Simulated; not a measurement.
# Cl on Ti(0001): change of the work function

How does Cl on the hcp site change the work function of Ti(0001) as the layer fills?

Program: an electronic-structure code. Level of theory: plane-wave DFT, PBE-D3(BJ), built-in PAW, in the first sound run; inputs show where later runs differ. Results are calculated unless marked as measured.

### Step 1. The starting structure

The cell holds 4 atoms: 4 Ti. Cell: a = 2.950 Å, b = 2.950 Å, c = 25.027 Å, α = 90.0°, β = 90.0°, γ = 60.0°. Vacuum lies along c.

### Step 2. The clean slab

The bare slab comes first, as the zero from which every change is counted. The two lowest layers are held at bulk places and the upper ones relax. The dipole correction removes the false field that a one-sided slab makes across the periodic vacuum, so each face gets a flat vacuum level of its own.

Input file input.yaml:

```yaml
crystal:
  lattice:
    - [2.95, 0.0, 0.0]
    - [1.475, 2.5547749412, 0.0]
    - [0.0, 0.0, 25.0269]
  atoms:
    - { symbol: Ti, position: [0.6666666667, 0.6666666667, 0.3596130564] }
    - { symbol: Ti, position: [0.0, 0.0, 0.4532043521] }
    - { symbol: Ti, position: [0.6666666667, 0.6666666667, 0.5467956479] }
    - { symbol: Ti, position: [0.0, 0.0, 0.6403869436] }
kpoints:
  mp_grid: { grid: [12, 12, 1] }
hamiltonian:
  xc: pbe
  dispersion: d3bj
scf:
  occupations: { method: fermi_dirac, width: 0.1 }
  convergence: { dr2_threshold: 1.0e-08 }
efield:
  axis: 3
  dipole_correction: true
  ramp_position: 0.97
  ramp_width: 0.06
relax:
  f_tol: 0.02
  max_steps: 60
  constraints: [{ sites: [0, 1] }]
output:
  write_potential: true
  write_density: true
  volumetric_format: npy
```

Launch:

```bash
dft run input.yaml --threads 4 --pin off --max-ram 12288MiB --backend cpu --events-out ev --progress --plain --runs-dir out
```

Numbers of over 12 decimals in the logs are rounded to 6 here.

Log:

```text
Engine: dft, aarch64-unknown-linux-gnu
Pseudopotentials: kind: paw
Pseudopotential: Ti, paw, valence charge 12, recommended cutoff 420 eV (normal), Ti.paw
Functional definition: PBE
  parameter kappa = 0.804
  parameter beta = 0.066725
  exchange = pbe_x(kappa = kappa, mu = beta*pi^2/3)
  correlation = pbe_c(beta = beta)
Crystal: 4 atoms, lattice volume = 188.617 Å³
Basis set: ecut = 420 eV, 3611 PW (Γ), exchange–correlation on 40×40×360 points (8 copies of the dense FFT grid, shifted against one another)
Bands: 29, of which v1, the nominal top of the filled ones, is band 24 counted from 1 (23 counted from 0)
Symmetry: 6 space group operations
k-points: 19 of 144 (time reversal used)
Non-local potential: Ti, projectors of the file, l = 0: 3, l = 1: 2, l = 2: 3, l = 3: 1
PAW form: soft (Blöchl's): semilocal exchange-correlation on the pseudo side does not see the compensation charge
PAW one-centre angular grid: Ti, 590 points (default); XC on 64 Gauss nodes
Initial density: superposition of atomic densities (neutral atoms: chi_scale 0, normalization atom), corrected by the library's trained network
Initial wavefunctions: pseudopotential atomic-orbital guess
Functional: x = pbe(κ = 0.804, μ = 0.219515), c = pbe(β = 0.066725)
SCF iter   1: F=—  HF=-9998.586394 eV  |F-HF|=—  |Δ(HF+E_count)|=         —  Δρ=6.22e-3  dr2=3.89e-1  ethr=1.77e-3  p=0.000 e·Å  D=5.72e-14 V/Å  ΔV_dip=-0.00 eV  dr2_dipole=9.47e-6  V_vac-E_F(+/−)=4.09/4.09 eV  ⟨swp⟩=7.0  Hψ=5629  notcnv=0
efield: sawtooth ramp at fractional position 0.9700 (set: `efield.ramp_position`, or a place that a band, a saddle search or an elastic batch's reference lends), width 0.0600; the density the first Hamiltonian is built on has a dipole p = 0.000 e·Å; the dipole correction subtracts the counter field D = 5.72e-14 V/Å, which shifts the + side's vacuum level by -0.00 eV against the − side's; the planar-averaged density in the ramp window peaks in size at 3.0e-5 e/Å³
automatic band count: the SCF goes on with 34 bands, as 29 were too few: the levels above may hold too much charge
preconditioner: auto → LDOS  [metal: Δε(μ)=0.033 eV  Ē_g=2.762 eV  σ=0.100 eV  W_gap=0.08  n_scr=16 (ndim 8)  ℏωp=10.8 eV  f_vac=0.550  D(μ)=8.41/eV (n_scr^D=88)  β→1.0]
SCF iter   2: F=—  HF=-9998.579217 eV  |F-HF|=—  |Δ(HF+E_count)|=   7.18e-3  Δρ=2.07e-3  dr2=1.66e-2  ethr=8.11e-4  p=-0.000 e·Å  D=-3.83e-5 V/Å  ΔV_dip=0.00 eV  dr2_dipole=2.48e-6  V_vac-E_F(+/−)=4.36/4.36 eV  ⟨swp⟩=1.9  Hψ=850  notcnv=0
SCF iter   3: F=—  HF=-9998.578975 eV  |F-HF|=—  |Δ(HF+E_count)|=   2.43e-4  Δρ=7.15e-4  dr2=2.59e-3  ethr=3.45e-5  p=-0.000 e·Å  D=-4.47e-5 V/Å  ΔV_dip=0.00 eV  dr2_dipole=9.85e-8  V_vac-E_F(+/−)=4.36/4.36 eV  ⟨swp⟩=2.1  Hψ=828  notcnv=0
SCF iter   4: F=—  HF=-9998.578848 eV  |F-HF|=—  |Δ(HF+E_count)|=   1.27e-4  Δρ=1.83e-4  dr2=7.43e-5  ethr=5.40e-6  p=-0.000 e·Å  D=-7.22e-6 V/Å  ΔV_dip=0.00 eV  dr2_dipole=6.13e-7  V_vac-E_F(+/−)=4.39/4.39 eV  ⟨swp⟩=2.0  Hψ=788  notcnv=0
SCF iter   5: F=—  HF=-9998.578945 eV  |F-HF|=—  |Δ(HF+E_count)|=   9.74e-5  Δρ=1.05e-4  dr2=4.27e-5  ethr=1.55e-7  p=-0.000 e·Å  D=-6.02e-6 V/Å  ΔV_dip=0.00 eV  dr2_dipole=2.14e-9  V_vac-E_F(+/−)=4.40/4.40 eV  ⟨swp⟩=3.4  Hψ=1271  notcnv=0
SCF iter   6: F=—  HF=-9998.578950 eV  |F-HF|=—  |Δ(HF+E_count)|=   5.17e-6  Δρ=3.45e-5  dr2=6.91e-6  ethr=8.90e-8  p=0.000 e·Å  D=5.34e-6 V/Å  ΔV_dip=-0.00 eV  dr2_dipole=4.49e-12  V_vac-E_F(+/−)=4.41/4.41 eV  ⟨swp⟩=2.2  Hψ=859  notcnv=0
SCF iter   7: F=—  HF=-9998.578977 eV  |F-HF|=—  |Δ(HF+E_count)|=   2.63e-5  Δρ=9.73e-6  dr2=2.31e-7  ethr=1.44e-8  p=0.000 e·Å  D=4.34e-6 V/Å  ΔV_dip=-0.00 eV  dr2_dipole=2.61e-10  V_vac-E_F(+/−)=4.41/4.41 eV  ⟨swp⟩=1.5  Hψ=670  notcnv=0
SCF iter   8: F=—  HF=-9998.578977 eV  |F-HF|=—  |Δ(HF+E_count)|=   3.11e-7  Δρ=4.96e-6  dr2=7.05e-8  ethr=4.82e-10  p=0.000 e·Å  D=3.41e-6 V/Å  ΔV_dip=-0.00 eV  dr2_dipole=1.15e-11  V_vac-E_F(+/−)=4.41/4.41 eV  ⟨swp⟩=3.0  Hψ=1249  notcnv=0
SCF iter   9: F=-9998.578977 eV  HF=-9998.578977 eV  |F-HF|=4.66e-9  |Δ(HF+E_count)|=   1.10e-8  Δρ=1.31e-6  dr2=3.16e-9  ethr=2.08e-11  p=0.000 e·Å  D=1.86e-6 V/Å  ΔV_dip=-0.00 eV  dr2_dipole=2.64e-11  V_vac-E_F(+/−)=4.41/4.41 eV  ⟨swp⟩=7.9  Hψ=4145  notcnv=0
SCF 1 converged in 9 iterations: F = -9998.578977 eV  dr2 = 3.16e-9
  greatest PAW one-centre occupation: 0.999 electrons in one spin orbital (limit 2), on the Ti atom at site 2 (counted from 0), in its partial waves of l = 0
relax step   1: F+E_penalty+E_count = -9998.57897697 eV  Δ(F+E_penalty+E_count) = +0.000e0 eV  max|allowed force component| = 6.814e-1 eV/Å  Δτ_max = 0.0000 Å  (9 SCF iters, accepted)
Bands: 34, of which v1, the nominal top of the filled ones, is band 24 counted from 1 (23 counted from 0)
Initial density: handed on by an earlier stage of this run
Initial wavefunctions: those handed on with the density
SCF iter   1: F=—  HF=-9998.787482 eV  |F-HF|=—  |Δ(HF+E_count)|=         —  Δρ=1.45e-2  dr2=2.62e0  ethr=3.10e-3  p=0.000 e·Å  D=9.06e-7 V/Å  ΔV_dip=-0.00 eV  dr2_dipole=2.88e-2  V_vac-E_F(+/−)=4.44/4.44 eV  ⟨swp⟩=4.6  Hψ=1845  notcnv=0
efield: sawtooth ramp at fractional position 0.9700 (set: `efield.ramp_position`, or a place that a band, a saddle search or an elastic batch's reference lends), width 0.0600; the density the first Hamiltonian is built on has a dipole p = 0.000 e·Å; the dipole correction subtracts the counter field D = 9.06e-7 V/Å, which shifts the + side's vacuum level by -0.00 eV against the − side's; the planar-averaged density in the ramp window peaks in size at 8.1e-6 e/Å³
preconditioner: auto → LDOS  [metal: Δε(μ)=0.010 eV  Ē_g=2.864 eV  σ=0.100 eV  W_gap=0.03  n_scr=16 (ndim 8)  ℏωp=10.8 eV  f_vac=0.560  D(μ)=7.44/eV (n_scr^D=74)  β→1.0]
SCF iter   2: F=—  HF=-9998.683115 eV  |F-HF|=—  |Δ(HF+E_count)|=   1.04e-1  Δρ=6.75e-3  dr2=4.78e-1  ethr=3.10e-3  p=0.017 e·Å  D=1.59e-2 V/Å  ΔV_dip=-0.40 eV  dr2_dipole=8.62e-2  V_vac-E_F(+/−)=4.03/4.43 eV  ⟨swp⟩=2.1  Hψ=1080  notcnv=0
SCF iter   3: F=—  HF=-9998.656149 eV  |F-HF|=—  |Δ(HF+E_count)|=   2.70e-2  Δρ=1.96e-3  dr2=3.94e-2  ethr=9.96e-4  p=0.007 e·Å  D=6.29e-3 V/Å  ΔV_dip=-0.16 eV  dr2_dipole=6.14e-3  V_vac-E_F(+/−)=4.27/4.43 eV  ⟨swp⟩=2.2  Hψ=994  notcnv=0
SCF iter   4: F=—  HF=-9998.653360 eV  |F-HF|=—  |Δ(HF+E_count)|=   2.79e-3  Δρ=8.66e-4  dr2=5.03e-3  ethr=8.21e-5  p=0.006 e·Å  D=5.90e-3 V/Å  ΔV_dip=-0.15 eV  dr2_dipole=1.59e-3  V_vac-E_F(+/−)=4.28/4.43 eV  ⟨swp⟩=2.1  Hψ=896  notcnv=0
[...]
SCF iter   4: F=—  HF=-9998.656088 eV  |F-HF|=—  |Δ(HF+E_count)|=   5.71e-4  Δρ=2.56e-4  dr2=2.76e-4  ethr=1.15e-5  p=0.003 e·Å  D=3.26e-3 V/Å  ΔV_dip=-0.08 eV  dr2_dipole=8.81e-6  V_vac-E_F(+/−)=4.34/4.42 eV  ⟨swp⟩=2.0  Hψ=864  notcnv=0
SCF iter   5: F=—  HF=-9998.656083 eV  |F-HF|=—  |Δ(HF+E_count)|=   5.68e-6  Δρ=7.64e-5  dr2=7.08e-5  ethr=5.75e-7  p=0.003 e·Å  D=2.70e-3 V/Å  ΔV_dip=-0.07 eV  dr2_dipole=1.11e-6  V_vac-E_F(+/−)=4.36/4.42 eV  ⟨swp⟩=2.7  Hψ=1025  notcnv=0
SCF iter   6: F=—  HF=-9998.656110 eV  |F-HF|=—  |Δ(HF+E_count)|=   2.78e-5  Δρ=3.09e-5  dr2=1.11e-5  ethr=1.48e-7  p=0.003 e·Å  D=2.40e-3 V/Å  ΔV_dip=-0.06 eV  dr2_dipole=5.41e-7  V_vac-E_F(+/−)=4.36/4.42 eV  ⟨swp⟩=1.5  Hψ=693  notcnv=0
SCF iter   7: F=—  HF=-9998.656121 eV  |F-HF|=—  |Δ(HF+E_count)|=   1.09e-5  Δρ=1.39e-5  dr2=6.97e-7  ethr=2.32e-8  p=0.002 e·Å  D=2.05e-3 V/Å  ΔV_dip=-0.05 eV  dr2_dipole=1.16e-7  V_vac-E_F(+/−)=4.37/4.42 eV  ⟨swp⟩=2.1  Hψ=766  notcnv=0
SCF iter   8: F=—  HF=-9998.656149 eV  |F-HF|=—  |Δ(HF+E_count)|=   2.81e-5  Δρ=6.02e-6  dr2=2.40e-7  ethr=1.45e-9  p=0.002 e·Å  D=1.98e-3 V/Å  ΔV_dip=-0.05 eV  dr2_dipole=3.81e-8  V_vac-E_F(+/−)=4.38/4.43 eV  ⟨swp⟩=2.3  Hψ=939  notcnv=0
SCF iter   9: F=-9998.656149 eV  HF=-9998.656149 eV  |F-HF|=1.55e-9  |Δ(HF+E_count)|=   4.75e-8  Δρ=1.70e-6  dr2=8.32e-9  ethr=2.08e-11  p=0.002 e·Å  D=1.96e-3 V/Å  ΔV_dip=-0.05 eV  dr2_dipole=7.41e-11  V_vac-E_F(+/−)=4.38/4.43 eV  ⟨swp⟩=8.6  Hψ=4426  notcnv=0
SCF 3 converged in 9 iterations: F = -9998.656149 eV  dr2 = 8.32e-9
relax step   3: F+E_penalty+E_count = -9998.65614931 eV  Δ(F+E_penalty+E_count) = -2.819e-3 eV  max|allowed force component| = 1.135e-1 eV/Å  Δτ_max = 0.0779 Å  (9 SCF iters, accepted)
iter 1 solved again at ethr=1.09e-3 eV; its pass at ethr=3.10e-3 eV (dr2=5.24e-1 eV) is discarded
SCF iter   1: F=—  HF=-9998.666924 eV  |F-HF|=—  |Δ(HF+E_count)|=         —  Δρ=4.91e-3  dr2=5.65e-1  ethr=1.09e-3  p=0.002 e·Å  D=1.96e-3 V/Å  ΔV_dip=-0.05 eV  dr2_dipole=1.20e-1  V_vac-E_F(+/−)=4.37/4.42 eV  ⟨swp⟩=1.0  Hψ=2036  notcnv=0
efield: sawtooth ramp at fractional position 0.9700 (set: `efield.ramp_position`, or a place that a band, a saddle search or an elastic batch's reference lends), width 0.0600; the density the first Hamiltonian is built on has a dipole p = 0.002 e·Å; the dipole correction subtracts the counter field D = 1.96e-3 V/Å, which shifts the + side's vacuum level by -0.05 eV against the − side's; the planar-averaged density in the ramp window peaks in size at 6.2e-6 e/Å³
preconditioner: auto → LDOS  [metal: Δε(μ)=0.012 eV  Ē_g=2.823 eV  σ=0.100 eV  W_gap=0.03  n_scr=16 (ndim 8)  ℏωp=10.8 eV  f_vac=0.556  D(μ)=7.77/eV (n_scr^D=74)  β→1.0]
SCF iter   2: F=—  HF=-9998.658124 eV  |F-HF|=—  |Δ(HF+E_count)|=   8.80e-3  Δρ=1.39e-3  dr2=1.46e-2  ethr=1.09e-3  p=0.001 e·Å  D=6.24e-4 V/Å  ΔV_dip=-0.02 eV  dr2_dipole=1.11e-4  V_vac-E_F(+/−)=4.41/4.43 eV  ⟨swp⟩=1.1  Hψ=648  notcnv=0
SCF iter   3: F=—  HF=-9998.657901 eV  |F-HF|=—  |Δ(HF+E_count)|=   2.23e-4  Δρ=5.50e-4  dr2=1.97e-3  ethr=3.04e-5  p=0.002 e·Å  D=1.47e-3 V/Å  ΔV_dip=-0.04 eV  dr2_dipole=1.61e-4  V_vac-E_F(+/−)=4.39/4.43 eV  ⟨swp⟩=1.9  Hψ=701  notcnv=0
SCF iter   4: F=—  HF=-9998.657793 eV  |F-HF|=—  |Δ(HF+E_count)|=   1.08e-4  Δρ=6.83e-5  dr2=3.21e-5  ethr=4.10e-6  p=0.002 e·Å  D=1.66e-3 V/Å  ΔV_dip=-0.04 eV  dr2_dipole=1.88e-6  V_vac-E_F(+/−)=4.39/4.43 eV  ⟨swp⟩=2.0  Hψ=830  notcnv=0
SCF iter   5: F=—  HF=-9998.657832 eV  |F-HF|=—  |Δ(HF+E_count)|=   3.88e-5  Δρ=4.06e-5  dr2=1.88e-5  ethr=6.68e-8  p=0.002 e·Å  D=1.88e-3 V/Å  ΔV_dip=-0.05 eV  dr2_dipole=3.13e-6  V_vac-E_F(+/−)=4.38/4.43 eV  ⟨swp⟩=2.1  Hψ=849  notcnv=0
SCF iter   6: F=—  HF=-9998.657836 eV  |F-HF|=—  |Δ(HF+E_count)|=   3.53e-6  Δρ=1.19e-5  dr2=7.59e-7  ethr=3.92e-8  p=0.002 e·Å  D=2.04e-3 V/Å  ΔV_dip=-0.05 eV  dr2_dipole=9.39e-10  V_vac-E_F(+/−)=4.38/4.43 eV  ⟨swp⟩=1.5  Hψ=662  notcnv=0
SCF iter   7: F=—  HF=-9998.657863 eV  |F-HF|=—  |Δ(HF+E_count)|=   2.72e-5  Δρ=5.68e-6  dr2=1.71e-7  ethr=1.58e-9  p=0.002 e·Å  D=2.15e-3 V/Å  ΔV_dip=-0.05 eV  dr2_dipole=2.15e-8  V_vac-E_F(+/−)=4.37/4.43 eV  ⟨swp⟩=2.7  Hψ=1136  notcnv=0
SCF iter   8: F=—  HF=-9998.657863 eV  |F-HF|=—  |Δ(HF+E_count)|=   4.55e-8  Δρ=1.91e-6  dr2=1.25e-8  ethr=3.55e-10  p=0.002 e·Å  D=2.18e-3 V/Å  ΔV_dip=-0.05 eV  dr2_dipole=1.58e-9  V_vac-E_F(+/−)=4.37/4.43 eV  ⟨swp⟩=2.4  Hψ=947  notcnv=0
SCF iter   9: F=-9998.657863 eV  HF=-9998.657863 eV  |F-HF|=2.08e-9  |Δ(HF+E_count)|=   2.73e-8  Δρ=6.60e-7  dr2=1.10e-9  ethr=2.08e-11  p=0.002 e·Å  D=2.18e-3 V/Å  ΔV_dip=-0.05 eV  dr2_dipole=2.07e-10  V_vac-E_F(+/−)=4.37/4.43 eV  ⟨swp⟩=9.5  Hψ=3771  notcnv=0
SCF 4 converged in 9 iterations: F = -9998.657863 eV  dr2 = 1.10e-9
relax step   4: F+E_penalty+E_count = -9998.65786282 eV  Δ(F+E_penalty+E_count) = -1.714e-3 eV  max|allowed force component| = 9.638e-3 eV/Å  Δτ_max = 0.0314 Å  (9 SCF iters, accepted)
NSCF: frozen V_eff on 19 k-points
the band table was solved once a step of the walk had ended and its energy, with any forces and stress, was formed, with the checks that follow a solve (2983 applications of the Hamiltonian). They found nothing against the state; the energy, forces and stress were not computed again (output.eigenvalues in the input reference)
SCF converged after 9 iterations
Free energy (F): -9998.657863 eV
Harris-Foulkes:  -9998.657863 eV  (|F-HF|=2.08e-9)
Internal energy: -9998.406226 eV  (E = F + TS)
E sigma→0 (E₀):  -9998.532044 eV
Entropy (-TS):   -0.251637 eV (-62.909 meV/atom)
Fermi energy:    2.280494 eV
Dipole field:    D = 0.002202 V/Å  (p = 0.002296 e·Å, saw-weighted, corrected)
Work function:   Φ+ = 4.3712 eV   Φ− = 4.4263 eV
Levels:          The Fermi level and band energies are counted from a zero that moves with the ramp; work functions are not
--- Per-component energies (eV) ---
  E_band       = -1160.527553
  E_kinetic    = 1086.970002
  E_local      = -51046.526574  (includes V_loc(G=0)·N_el)
  E_nonlocal   = 34.385341
  E_hartree    = 24966.786366
  E_xc         = -387.372098
  E_vxc        = -484.356563  (∫ρ·V_xc dr)
  E_paw        = -4190.971909  (= ΣΔE_a)
  E_vpaw       = -684.578984  (= ΣTr[D̂ρ^β])
  E_aug_tail   = 0.000483  (compensation charges beyond the density's cutoff)
  E_efield     = 0.000003  (sawtooth field / dipole correction)
  E_vefield    = 0.005984  (∫n·V_field dr)
  E_ewald      = 19540.113533
  E_disp       = -1.791373  (pairwise vdW)
  E_smearing   = -0.251637  (= −TS)
  E_closure    = 0.000000  (closes the sum)
  Σ components = -9998.657863   (vs F -9998.657863, Δ=0.00e0)
--- Forces (eV/Å), atoms counted from 1 ---
  atom   1  Ti    -0.00000000     0.00000000     0.71875865
  atom   2  Ti     0.00000000    -0.00000000    -0.72236428
  atom   3  Ti    -0.00000000     0.00000000     0.00963822
  atom   4  Ti     0.00000000    -0.00000000    -0.00602733
  max |Σ_I F_I| component: 5.26e-6 eV/Å
--- Band table (eV; the first three rows and the last of 19) ---
  k-point 0: bands = [... 20 lower, 2.0853, 2.2747, 2.7122, 2.8980, 2.8980, 2.9526, 2.9657, 2.9657, ... 6 higher]
  k-point 1: bands = [... 20 lower, 2.0229, 2.2416, 2.5812, 2.6306, 2.8274, 2.9209, 2.9983, 3.0729, ... 6 higher]
  k-point 2: bands = [... 20 lower, 1.7690, 2.0066, 2.1513, 2.4342, 2.5522, 2.7232, 3.0206, 3.2054, ... 6 higher]
  k-point 18: bands = [... 20 lower, 1.0607, 1.5047, 1.5925, 2.2342, 2.2463, 2.3743, 2.4127, 2.5678, ... 6 higher]
--- Relaxed structure (4 steps of the walk, 4 accepted, 0 SCFs on fresh bases) ---
  F+E_penalty+E_count = -9998.65786282 eV   max|allowed force component| = 9.638e-3 eV/Å
  atoms:
    - { symbol: Ti, position: [0.666667, 0.666667, 0.3596130564] }
    - { symbol: Ti, position: [0.0, 0.0, 0.4532043521] }
    - { symbol: Ti, position: [0.666667, 0.666667, 0.546256] }
    - { symbol: Ti, position: [0, 0, 0.631887] }
```

Wall time 12 s (4 threads of Arm Neoverse V1, shared host); peak memory 0.51 GiB.

Relaxation path:

| step | energy less that of the first step (eV) | largest force component (eV/Å) |
| --- | --- | --- |
| 1 | 0.0000 | 0.6814 |
| 2 | -0.0744 | 0.2495 |
| 3 | -0.0772 | 0.1135 |
| 4 | -0.0789 | 0.0096 |

The run keeps the 6 symmetry operations that it works with, so distortions that break them were not tested.

The atoms that moved most (Å):

| atom | dx | dy | dz | length |
| --- | --- | --- | --- | --- |
| Ti4 | 0.000 | 0.000 | -0.213 | 0.213 |
| Ti3 | 0.000 | 0.000 | -0.014 | 0.014 |

The relaxed structure:

```cif
data_structure
_symmetry_space_group_name_H-M 'P 1'
_symmetry_Int_Tables_number 1
_cell_length_a 2.9500
_cell_length_b 2.9500
_cell_length_c 25.0269
_cell_angle_alpha 90.000
_cell_angle_beta 90.000
_cell_angle_gamma 60.000
_cell_volume 188.62
loop_
_atom_site_label
_atom_site_type_symbol
_atom_site_fract_x
_atom_site_fract_y
_atom_site_fract_z
_atom_site_occupancy
Ti1 Ti 0.66667 0.66667 0.35961 1
Ti2 Ti 0.00000 0.00000 0.45320 1
Ti3 Ti 0.66667 0.66667 0.54626 1
Ti4 Ti 0.00000 0.00000 0.63189 1
```

This step gave:

* energy at zero smearing: -9998.5320 eV
* work function, upper face: 4.371 eV
* work function, lower face: 4.426 eV
* dipole along the normal: 0.002296 e·Å
* step between the vacuum levels: -0.05512 eV

Running mean over 2.342 Å of the planar mean; the ramp of the sawtooth is left out. The electron's electrostatic potential energy less the Fermi level by z:

z (Å), electron's electrostatic potential energy less the Fermi level (eV) and a bar from the least value:
```
      3.5       4.43 ##############################
      4.0       4.42 ##############################
      4.5       4.42 ##############################
      5.0       4.41 ##############################
      5.5       4.37 ##############################
      6.0       4.24 ##############################
      6.5       3.89 #############################
      7.0       2.89 ##########################
      7.5       0.39 ####################
      8.0      -3.12 ###########
      8.5      -5.87 #####
      9.0      -6.74 ###
      9.5      -6.71 ###
     10.0      -6.60 ###
     10.5      -6.56 ###
     11.0      -6.58 ###
     11.5      -6.64 ###
     12.0      -6.72 ###
     12.5      -6.76 ###
     13.0      -6.71 ###
     13.5      -6.71 ###
     14.0      -7.12 ##
     14.5      -7.74 
     15.0      -7.79 
     15.5      -7.28 #
     16.0      -6.68 ###
     16.5      -5.06 #######
     17.0      -1.84 ###############
     17.5       1.47 #######################
     18.0       3.33 ###########################
     18.5       4.01 #############################
     19.0       4.25 ##############################
     19.5       4.33 ##############################
     20.0       4.36 ##############################
     20.5       4.37 ##############################
     21.0       4.37 ##############################
     21.5       4.37 ##############################
```

The relaxation took 4 steps and lowered the energy by 0.079 eV; the largest force on the free atoms ends at 0.0096 eV/Å.

The work function of the upper face is 4.37 eV.

(Continued in part 2 of 5.)

[Logs are printed without paths, hosts, clocks, repeated set-up lines and the standing remarks that a program may print on its own settings, such as how far it seeks lower states.]

[Hosts, paths, dates, database ids (printed as entryN), source tags and the programs' standing remarks are cut or masked in the printed files.]

[Maps of the electrostatic potential energy from the program leave out the sawtooth potential of an applied field or a dipole correction, so their vacuum need not be flat; planar profiles and work functions include it.]
